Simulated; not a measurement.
Records of electronic-structure calculations.

```cif
data_cr7co
_symmetry_space_group_name_H-M 'P 1'
_symmetry_Int_Tables_number 1
_cell_length_a 4.9883
_cell_length_b 2.4942
_cell_length_c 23.4094
_cell_angle_alpha 90.000
_cell_angle_beta 90.000
_cell_angle_gamma 70.529
_cell_volume 274.59
loop_
_atom_site_label
_atom_site_type_symbol
_atom_site_fract_x
_atom_site_fract_y
_atom_site_fract_z
_atom_site_occupancy
Cr1 Cr 0.00000 0.00000 0.36310 1
Cr2 Cr 0.50000 0.00000 0.36310 1
Cr3 Cr 0.25000 0.50000 0.45010 1
Cr4 Cr 0.75000 0.50000 0.45010 1
Cr5 Cr 0.00114 0.98141 0.53590 1
Cr6 Cr 0.49886 0.01859 0.53590 1
Cr7 Cr 0.25000 0.50000 0.61551 1
Co8 Co 0.75000 0.50000 0.61702 1
_calc_subject 'Simulated STM of Cr(110)-(2x1)-Co surface alloy'
_calc_method 'plane-wave DFT, PBE, built-in PAW; Tersoff-Hamann images (and 1 further level or step)'
_calc_program 'unnamed code'
_calc_settings_of_one_run 'cutoff 420 eV, 14×26×1 k-mesh, Fermi-Dirac occupations, smearing width 0.05 eV, collinear spin, surface Cr(110)-(2x1)-Co surface alloy, biases (-0.05, -0.4, -1.2, 0.05, 0.4, 1.2) V, heights (2.5, 4) Å, PAW set soft 2, starting moments 0 0 0 0 0 0 0 2 μB'
_calc_cost '4 runs, 34 min in all on 4 threads of Arm Neoverse V1, shared host (the runs of this entry)'
_calc_notes 'The run is spin-polarised, with a total moment of 1.43 μB a cell (absolute 1.94). The program’s warnings: published levels not confirmed and xc potential rough in thin density. Windows of 0.1 eV or less hold few states of the mesh, so their images are sensitive to sampling. The in-plane cell was held at the value typed in, not relaxed.'
_calc_work_function '4.70 eV'
_calc_filled_states_sample_bias_minus_0p05_v_setpoint_the_mean_density_at_2p5_a 'corrugation 0.14 Å, highest 1.2 Å off the nearest upper atom (Cr)'
_calc_filled_states_sample_bias_minus_0p05_v_setpoint_the_mean_density_at_4_a 'corrugation 0.061 Å, highest 1.2 Å off the nearest upper atom (Cr)'
_calc_filled_states_sample_bias_minus_0p4_v_setpoint_the_mean_density_at_2p5_a 'corrugation 0.10 Å, highest over Co'
_calc_filled_states_sample_bias_minus_0p4_v_setpoint_the_mean_density_at_4_a 'corrugation 0.060 Å, highest over Co'
_calc_filled_states_sample_bias_minus_1p2_v_setpoint_the_mean_density_at_2p5_a 'corrugation 0.064 Å, highest over Co'
_calc_filled_states_sample_bias_minus_1p2_v_setpoint_the_mean_density_at_4_a 'corrugation 0.037 Å, highest over Co'
_calc_empty_states_sample_bias_plus_0p05_v_setpoint_the_mean_density_at_2p5_a 'corrugation 0.30 Å, highest 1.2 Å off the nearest upper atom (Cr)'
_calc_empty_states_sample_bias_plus_0p05_v_setpoint_the_mean_density_at_4_a 'corrugation 0.15 Å, highest 1.2 Å off the nearest upper atom (Cr)'
_calc_empty_states_sample_bias_plus_0p4_v_setpoint_the_mean_density_at_2p5_a 'corrugation 0.18 Å, highest 1.2 Å off the nearest upper atom (Cr)'
_calc_empty_states_sample_bias_plus_0p4_v_setpoint_the_mean_density_at_4_a 'corrugation 0.051 Å, highest 1.2 Å off the nearest upper atom (Cr)'
_calc_empty_states_sample_bias_plus_1p2_v_setpoint_the_mean_density_at_2p5_a 'corrugation 0.37 Å, highest over Cr'
_calc_empty_states_sample_bias_plus_1p2_v_setpoint_the_mean_density_at_4_a 'corrugation 0.20 Å, highest over Cr'
```

[Logs are printed without paths, hosts, clocks, repeated set-up lines and the standing remarks that a program may print on its own settings, such as how far it seeks lower states.]

[Hosts, paths, dates, database ids (printed as entryN), source tags and the programs' standing remarks are cut or masked in the printed files.]
